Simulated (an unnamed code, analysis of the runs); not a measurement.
# Scatterers in a linear Pt chain, part 3 of 6

Which defect blocks the current most, and in which spin?

unnamed code; DFT PBEsol, plane waves, PAW; relaxation of a chain's period (the session's first sound run).

So far. Step 3 (The perfect wire): At the computed energy nearest the Fermi level there are 4 channels a spin, and the thermal average gives 4.00 G₀. Step 4 (Relaxing the junction, 13 atoms): The largest force component on a free atom ends at 0.003 eV/Å, under the limit of 0.03. The first Sb ends nearest to Pt at 2.33 Å and Pt at 2.33 Å.

### 5. Transmission between the leads, 13 atoms

This step: DFT PBEsol, plane waves, PAW; transmission of a junction in a chain (unnamed code).

The cell is now read as a scatterer between two semi-infinite leads, named by two sites one period apart. The scattering states in its self-consistent potential are matched to the leads' states at each energy. One point across is taken, as for a wire in vacuum.

Contents of input.yaml:

```yaml
crystal:
  lattice:
    - [7.5, 0.0, 0.0]
    - [0.0, 7.5, 0.0]
    - [0.0, 0.0, 30.2897164377]
  atoms:
    - { symbol: Pt, position: [0.5, 0.5, 0.0] }
    - { symbol: Pt, position: [0.5, 0.5, 0.076648803] }
    - { symbol: Pt, position: [0.5, 0.5, 0.153297605] }
    - { symbol: Pt, position: [0.5, 0.5, 0.229946408] }
    - { symbol: Pt, position: [0.5, 0.5, 0.3066486461] }
    - { symbol: Sb, position: [0.5, 0.5, 0.3837185183] }
    - { symbol: Pt, position: [0.5, 0.5, 0.4606382812] }
    - { symbol: Pt, position: [0.5, 0.5, 0.5394071247] }
    - { symbol: Sb, position: [0.5, 0.5, 0.6163289069] }
    - { symbol: Pt, position: [0.5, 0.5, 0.69340479] }
    - { symbol: Pt, position: [0.5, 0.5, 0.770053592] }
    - { symbol: Pt, position: [0.5, 0.5, 0.846702395] }
    - { symbol: Pt, position: [0.5, 0.5, 0.923351197] }
kpoints:
  mp_grid: { grid: [1, 1, 4] }
scf:
  occupations: { method: fermi_dirac, width: 0.05 }
hamiltonian:
  xc: pbesol
output:
  transmission:
    e_range: [-2, 2]
    de: 0.035
    kmesh: [1, 1]
    reduced_basis: true
    leads: [[12, 0]]
  dos: { projected: true, e_range: [-4, 3] }
  write_potential: true
  write_density: true
  volumetric_format: npy
  elf: true
```

On the command line:

```
> dft run input.yaml --threads 4 --pin off --max-ram 8192MiB --backend cpu --events-out ev --progress --plain --runs-dir out
```

Numbers of over 12 decimals in the logs are rounded to 6 here.

Log:

```text
[...]
Crystal: 13 atoms, lattice volume = 1703.797 Å³
Basis set: ecut = 420 eV, 33365 PW (Γ)
Bands: 137, of which v1, the nominal top of the filled ones, is band 114 counted from 1 (113 counted from 0)
Symmetry: 8 space group operations
[...]
k-points: 3 of 4 (time reversal used)
[...]
SCF iter   1: F=—  HF=-149003.202033 eV  |F-HF|=—  |Δ(HF+E_count)|=         —  Δρ=9.12e-3  dr2=2.22e0  ethr=1.77e-3  ⟨swp⟩=8.7  Hψ=1729  notcnv=0  defer=1
[...]
SCF iter  12: F=-149003.087811 eV  HF=-149003.087811 eV  |F-HF|=2.26e-8  |Δ(HF+E_count)|=   2.64e-7  Δρ=1.02e-6  dr2=2.52e-8  ethr=4.39e-11  ⟨swp⟩=12.7  Hψ=1561  notcnv=0
SCF 1 converged in 12 iterations: F = -149003.087811 eV  dr2 = 2.52e-8
[...]
transmission: 38 of 228 steps passed
transmission: 76 of 228 steps passed
[...]
transmission: 228 of 228 steps passed
WARN: The output density's exchange-correlation potential varies sharply where the density is thin. Do not read a vacuum level from v_tot or v_xc, or from such a field of the output density. On a cell that repeats whose density bears no net charge and no dipole along the vacuum's axis use v_es (v_loc + v_h of the components); under efield.dipole_correction with no amplitude use v_es + v_field, which holds any externa [...]
SCF converged after 12 iterations
Free energy (F): -149003.087811 eV
[...]
Internal energy: -149002.922015 eV  (E = F + TS)
E sigma→0 (E₀):  -149003.004913 eV
Entropy (-TS):   -0.165796 eV (-12.754 meV/atom)
Fermi energy:    -2.616444 eV
[...]
--- Band table (eV) ---
  k-point 0: bands = [... 110 lower, -2.9872, -2.8857, -2.8857, -2.8321, -2.5805, -2.3357, -2.0182, -2.0182, ... 19 higher]
  k-point 1: bands = [... 110 lower, -2.9872, -2.7933, -2.7582, -2.7582, -2.5807, -2.3474, -2.2502, -2.1487, ... 19 higher]
  k-point 2: bands = [... 110 lower, -2.9491, -2.6305, -2.6238, -2.6238, -2.6029, -2.5554, -2.3241, -2.2810, ... 19 higher]
--- Transmission ---
  basis      : 497 plane waves across, 38 finite elements along
  points     : 1, standing for a mesh of 1 x 1
[...]
crystal 0  : Pt1, at the sites [12, 0], period 2.3217 Å, over 20.90 Å; its Hamiltonian steps by up to 27.8 meV: too much for a lead, lay more layers or, if its atoms are ordered, name the step of that order
[...]
filled         : 36.2 meV over the level at which it is neutral
    channels       : 4.000000e0 a spin
[...]
junction   : crystal 0 to crystal 0, 0.46 to 28.43 Å
    transmission   : 1.723628e0 a spin
    error estimate : 3.042510e-4 a spin from the reduction of the transverse basis, at the most 1.672937e-3 at -1.545000 eV
    conductance    : 2.3757e14 S/m² at 300 K (2.3760e14 on every other energy)
    error estimate : 0.0 % from the energy spacing and 0.0 % from band edges of the leads and from resonances (wavevectors taken as independent; lower de), 0.0 % from the reduction of the transverse basis, 1.7 % from the steps of its leads' Hamiltonians or their offsets (lay more layers), 1.2 % from the distance to neutral
    resistance     : 2.3944e-3 Ω µm² beyond half of each lead's own
```

Elapsed: 56 s, on 4 threads of Arm Neoverse V2, shared host; peak memory 2.8 GiB.

This step gave:

| Item | Value |
| --- | --- |
| energy at zero smearing | -149003.0049 eV |
| transmission at the energy nearest the Fermi level, one spin | 1.724 |
| step of the lead's Hamiltonian | 27.8 meV |
| conductance of the junction | 1.725 G₀ |

The transmission, one spin by energy, zero at the Fermi level:

| energy (eV) | transmission, one spin |
| --- | --- |
| -2.00 | 1.58 |
| -1.90 | 1.78 |
| -1.79 | 2.09 |
| -1.69 | 2.53 |
| -1.58 | 2.91 |
| -1.51 | 3.00 |
| -1.48 | 2.97 |
| -1.37 | 2.60 |
| -1.23 | 1.69 |
| -1.12 | 1.14 |
| -1.02 | 0.884 |
| -0.92 | 0.811 |
| -0.81 | 0.799 |
| -0.70 | 0.834 |
| -0.60 | 0.885 |
| -0.49 | 0.926 |
| -0.39 | 0.904 |
| -0.28 | 0.662 |
| -0.18 | 1.44 |
| -0.07 | 1.69 |
| -0.01 | 1.72 |
| 0.07 | 1.76 |
| 0.17 | 1.80 |
| 0.28 | 1.83 |
| 0.38 | 1.87 |
| 0.48 | 1.85 |
| 0.59 | 1.79 |
| 0.69 | 1.69 |
| 0.80 | 1.51 |
| 0.91 | 1.03 |
| 1.01 | 0.590 |
| 1.11 | 0.536 |
| 1.22 | 0.487 |
| 1.36 | 0.431 |
| 1.47 | 0.394 |
| 1.57 | 0.361 |
| 1.68 | 0.332 |
| 1.78 | 0.307 |
| 1.89 | 0.284 |
| 1.99 | 0.263 |

Open channels of the lead, one spin against energy, zero at the Fermi level:

energy (eV), open channels of the lead, one spin and a bar from the least value:
```
    -2.00       3.00 ############
    -1.90       4.00 ##################
    -1.79       4.00 ##################
    -1.69       6.00 ##############################
    -1.58       6.00 ##############################
    -1.48       6.00 ##############################
    -1.37       6.00 ##############################
    -1.23       6.00 ##############################
    -1.12       6.00 ##############################
    -1.02       6.00 ##############################
    -0.92       6.00 ##############################
    -0.81       6.00 ##############################
    -0.70       6.00 ##############################
    -0.60       6.00 ##############################
    -0.49       4.00 ##################
    -0.39       4.00 ##################
    -0.28       4.00 ##################
    -0.18       4.00 ##################
    -0.07       4.00 ##################
    -0.01       4.00 ##################
     0.07       4.00 ##################
     0.17       4.00 ##################
     0.28       4.00 ##################
     0.38       3.00 ############
     0.48       3.00 ############
     0.59       3.00 ############
     0.69       3.00 ############
     0.80       3.00 ############
     0.91       3.00 ############
     1.01       1.00 
     1.11       1.00 
     1.22       1.00 
     1.36       1.00 
     1.47       1.00 
     1.57       1.00 
     1.68       1.00 
     1.78       1.00 
     1.89       1.00 
     1.99       1.00
```

Projected DOS an atom over height of the atomic layer and energy from the Fermi level. Layers: Pt Pt Pt Pt Pt Sb Pt Pt Sb Pt Pt Pt Pt (hydrogen named only where alone); broadened by a Gaussian of 0.15 eV, since few k-points sample the long cell.

Ten even steps from '0' (0.12 states/eV) to '9' (6.54 states/eV), each cell a mean:
```
0000031130000
0000020020000
0000020020000
1110010010011
3221010010122
1122001100221
0133115511331
3346309903643
6547605506745
5644708807446
5454805508454
6567613316765
6775312213577
3532111111235
0100000000001
1010200002010
1010100001010
0100102201001
0201214412102
0101102201101
2102200002201
1133100002331
```
Columns: height of the atomic layer (Å) from 0 to 28.0; rows upwards: energy from the Fermi level (eV) from -3.98 to 1.47.

Electrostatic potential energy in the ca plane at fractional y = 0.500, with atoms of Pt and Sb within 0.2 Å of it. With pseudopotentials it is smooth inside the atoms' cores, unlike the true potential.

Ten even steps from '0' (-76 eV) to '9' (4 eV), each cell a mean:
```
99999999999999999999999999999999999999999999
99999999999999999999999999999999999999999999
99999999999999999999999999999999999999999999
99999999999999999999999999999999999999999999
99999999999999999999999999999999999999999999
99999999999999999999999999999999999999999999
99999999999999999999999988899999999999999999
57898656898756799865789876678986578987568987
13785102587311478410268655567741037862014776
01573000375000167200047655557620005750002675
01674000476100277300157655557730016851003775
35887434788533688643478765568863358885336886
88999888999888899988899887789998889998889998
99999999999999999999999999999999999999999999
99999999999999999999999999999999999999999999
99999999999999999999999999999999999999999999
99999999999999999999999999999999999999999999
99999999999999999999999999999999999999999999
99999999999999999999999999999999999999999999
99999999999999999999999999999999999999999999
```
Columns run along c (16.0 Å, from fractional 0.08 to 0.61 of the cell; values clipped at the 3rd and 97th percentile), rows up along a (7.5 Å). Atoms in or near the plane, at fractional coordinates: Pt at (0.15, 0.50), Pt at (0.23, 0.50), Pt at (0.31, 0.50), Sb at (0.38, 0.50), Pt at (0.46, 0.50), Pt at (0.54, 0.50).

ELF in the ca plane at fractional y = 0.500, with atoms of Pt and Sb within 0.2 Å of it. It is the smooth field of the valence electrons, not physical close to the nuclei.

Ten even steps from '0' (0.00) to '9' (0.70), each cell a mean:
```
00000000000000000000000000000000000000000000
00000000000000000000000000000000000000000000
00000000000000000000000000000000000000000000
11000111000111000111111111111111110001111111
22111222111222211122222333332223321012332223
33223333322333322334434566665444432123444456
44334444333444433345446776676545543234554567
75444676444566544467546654457556753335765565
97445898544799744689855521145568974447986554
98546999645999854899965400025589996469998552
98546999645899744799855410035579985458997553
86444787444688544578646643356557864346875565
54444555433455443355546765567545643334654576
43333444333344333344445677776445432223454467
32222232222233221233333455543333321112333334
11111111111111111112211122211122210001222111
00000000000000000001100000000011100000111000
00000000000000000000000000000000000000000000
00000000000000000000000000000000000000000000
00000000000000000000000000000000000000000000
```
Columns run along c (16.0 Å, from fractional 0.08 to 0.61 of the cell), rows up along a (7.5 Å). Atoms in or near the plane, at fractional coordinates: Pt at (0.15, 0.50), Pt at (0.23, 0.50), Pt at (0.31, 0.50), Sb at (0.38, 0.50), Pt at (0.46, 0.50), Pt at (0.54, 0.50).

Valence density in the ca plane at fractional y = 0.500, with atoms of Pt and Sb within 0.2 Å of it. It is the smooth field of the valence electrons, not physical close to the nuclei.

Ten steps, logarithmic in the rise over the least value, from '0' (0 e/Å³) to '9' (18 e/Å³), each cell a mean:
```
00000000000000000000000000000000000000000000
00000000000000000000000000000000000000000000
00000000000000000000000000000000000000000000
00000000000000000000000000000000000000000000
00000000000000000000000000000000000000000000
00000000000000000000000000000000000000000000
21111222111122111122211111111112211111221111
54223454322455322345422234322235542224553222
76435787534677633578743367743357864346875334
87546898645788744688853489963478875357887436
87435887534788643688753479853468874357886435
65324666423566432466532345532346653235664323
32112333211233211233321122221123321112332112
11000111000111100011110011100011110001111000
00000000000000000000000000000000000000000000
00000000000000000000000000000000000000000000
00000000000000000000000000000000000000000000
00000000000000000000000000000000000000000000
00000000000000000000000000000000000000000000
00000000000000000000000000000000000000000000
```
Columns run along c (16.0 Å, from fractional 0.08 to 0.61 of the cell), rows up along a (7.5 Å). Atoms in or near the plane, at fractional coordinates: Pt at (0.15, 0.50), Pt at (0.23, 0.50), Pt at (0.31, 0.50), Sb at (0.38, 0.50), Pt at (0.46, 0.50), Pt at (0.54, 0.50).

By hand: the program gives 2.3757 × 10^14 S/m² over the cell's cross-section of 56.25 Å² = 5.625 × 10^-19 m², so one cell conducts 1.336 × 10^-4 S. Divided by G0 = 2e²/h = 7.748 × 10^-5 S this is 1.72 G0, a resistance of 7.48 kΩ.

The conductance is 1.72 G₀, with 4 channels a spin open in the lead. The lead's Hamiltonian steps by 27.8 meV, which the program calls too much for a lead.

### 6. Conductance and thermopower from T(E), 13 atoms

This step: Landauer integrals over the computed T(E), interpolated linearly between its energies (analysis of the runs above).

Conductance and thermopower are moments of T(E) over the thermal window; sliding the window along E stands for a gate that leaves T(E) rigid.

Numbers from this step:

- conductance at 300 K, interpolated from T(E): 1.724 G₀
- thermopower at 300 K: -2.446 μV/K
- Lorenz number over L0: 0.9903

T(E) held rigid; rough near sharp steps of T(E). Table of conductance at 300 K by shift of the leads' level:

shift of the leads' level (eV), conductance at 300 K (G₀) and a bar from the least value:
```
    -1.65       2.66 ###########################
    -1.55       2.93 ##############################
    -1.45       2.87 #############################
    -1.40       2.71 ###########################
    -1.30       2.16 #####################
    -1.20       1.53 ##############
    -1.10       1.08 #########
    -1.05       0.96 #######
    -0.95       0.83 ######
    -0.85       0.80 #####
    -0.75       0.82 ######
    -0.65       0.86 ######
    -0.60       0.88 ######
    -0.50       0.92 #######
    -0.40       0.89 ######
    -0.30       0.77 #####
    -0.20       1.19 ##########
    -0.15       1.49 #############
    -0.05       1.69 ################
     0.05       1.75 ################
     0.15       1.79 #################
     0.20       1.81 #################
     0.30       1.84 #################
     0.40       1.86 ##################
     0.50       1.84 #################
     0.60       1.78 #################
     0.65       1.73 ################
     0.75       1.60 ###############
     0.85       1.30 ###########
     0.95       0.75 #####
     1.05       0.57 ###
     1.10       0.54 ##
     1.20       0.50 ##
     1.30       0.45 #
     1.40       0.42 #
     1.45       0.40 #
     1.55       0.37 
     1.65       0.34
```

T(E) held rigid; rough near sharp steps of T(E). The thermopower at 300 K by shift of the leads' level:

shift of the leads' level (eV), thermopower at 300 K (μV/K) and a bar from the least value:
```
     -1.6       -7.0 ###############
     -1.4       11.1 #######################
     -1.2       27.0 ##############################
     -1.0       10.5 #######################
     -0.8       -1.7 #################
     -0.6       -3.6 ################
     -0.4        6.7 #####################
     -0.2      -39.4 
      0.0       -2.4 #################
      0.2       -1.4 #################
      0.4        0.1 ##################
      0.6        3.2 ###################
      0.8       14.4 ########################
      1.0       19.6 ###########################
      1.2        6.6 #####################
      1.4        6.3 #####################
      1.6        5.9 ####################
```

The two levels move by half the bias each and T(E) is held rigid. Table of current from the zero-bias T(E) by bias:

| bias (V) | current from the zero-bias T(E) (μA) |
| --- | --- |
| 0.000 | 0 |
| 0.100 | 13.4 |
| 0.200 | 26.6 |
| 0.300 | 39.6 |
| 0.400 | 51.9 |
| 0.500 | 62.9 |
| 0.600 | 73.1 |
| 0.700 | 83.3 |
| 0.800 | 93.9 |
| 0.900 | 105 |
| 1.000 | 115 |
| 1.100 | 126 |
| 1.200 | 136 |
| 1.300 | 147 |
| 1.400 | 156 |
| 1.500 | 166 |
| 1.600 | 175 |
| 1.700 | 184 |
| 1.800 | 191 |
| 1.900 | 198 |
| 2.000 | 204 |

By hand, Mott's formula: S = −(π²k²T/3e) d ln T/dE, and π²k²T/3e = 7.33 μV/K × eV at 300 K. The computed T is 1.69 at -0.075 eV and 1.76 at +0.065 eV, so d ln T/dE ≈ 0.291 per eV and S ≈ -2.14 μV/K, against -2.45 from the integrals.

The thermopower is -2.45 μV/K. The Lorenz ratio is 0.99, where the Wiedemann-Franz law gives 1. Moving the level by up to 0.1 eV either way gives -8.8 to -1.8 μV/K.

[end of part 3 of 6]

[Logs are printed without paths, hosts, clocks, repeated set-up lines and the standing remarks that a program may print on its own settings, such as how far it seeks lower states.]

[Hosts, paths, dates, database ids (printed as entryN), source tags and the programs' standing remarks are cut or masked in the printed files.]
